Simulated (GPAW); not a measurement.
Computed results, one entry a study.

Screening of a field by 1T-CdBr2 monolayer. The cell holds 3 atoms: 2 Br and 1 Cd. Its edges and angles: a = 4.056 Å, b = 4.056 Å, c = 19.138 Å, α = 90.0°, β = 90.0°, γ = 120.0°. Vacuum lies along c. The calculation used GPAW, PAW setups; slab in vacuum (and 2 further levels or steps) in GPAW 26.7.0, with mode pw, cutoff 400 eV, PBE, k mesh (9, 9), fermi-dirac smearing, smearing width 0.05 eV, nbands 160, dipole on, probe 5.8 Å, vac 8 Å in one of its runs. The work function, both faces (Fermi level placed in the gap by the smearing) is 5.36 eV, the ionisation energy from the upper face (highest filled level on the mesh) is 7.29 eV and the electron affinity from the upper face (lowest empty Kohn-Sham level on the mesh) is 4.06 eV. The dipole along the normal is -2.9e-4 e Å and the induced dipole per field is 0.361 e Å per V/Å. The out-of-plane polarisability per area, α/(ε0 A) is 4.59 Å. It took 10 runs, 4.8 min in all on 1 thread of AMD EPYC 9B45 (Zen 5), shared host (the runs of this entry). The field induces 0.361 e Å per V/Å, a polarisable thickness α/(ε0 A) of 4.59 Å beside 3.14 Å between the outermost nuclei. A perfect conductor would give the distance between its two image planes; a dielectric of thickness t gives t(1 - 1/ε). The levels nearest the Fermi level on the mesh lie 3.23 eV apart, so the slab is gapped there: the smearing puts the Fermi level inside the gap, and from either face the ionisation energy is the work function plus 1.9 eV. Both are Kohn-Sham levels on the mesh, and semilocal gaps are too small, so the affinity tends to come out too large and the ionisation energy too small. The layer's cell and atoms come from the relaxation; spin-orbit coupling and temperature are left out.

```xyz
3
Lattice="4.0564 0.0000 0.0000 -2.0282 3.5129 0.0000 0.0000 0.0000 19.1380" Properties=species:S:1:pos:R:3
Br    2.0282    1.1710    8.0000
Cd    0.0000    0.0000    9.5690
Br    0.0000    2.3420   11.1380
```

[Logs are printed without paths, hosts, clocks, repeated set-up lines and the standing remarks that a program may print on its own settings, such as how far it seeks lower states.]

[Hosts, paths, dates, database ids (printed as entryN), source tags and the programs' standing remarks are cut or masked in the printed files.]
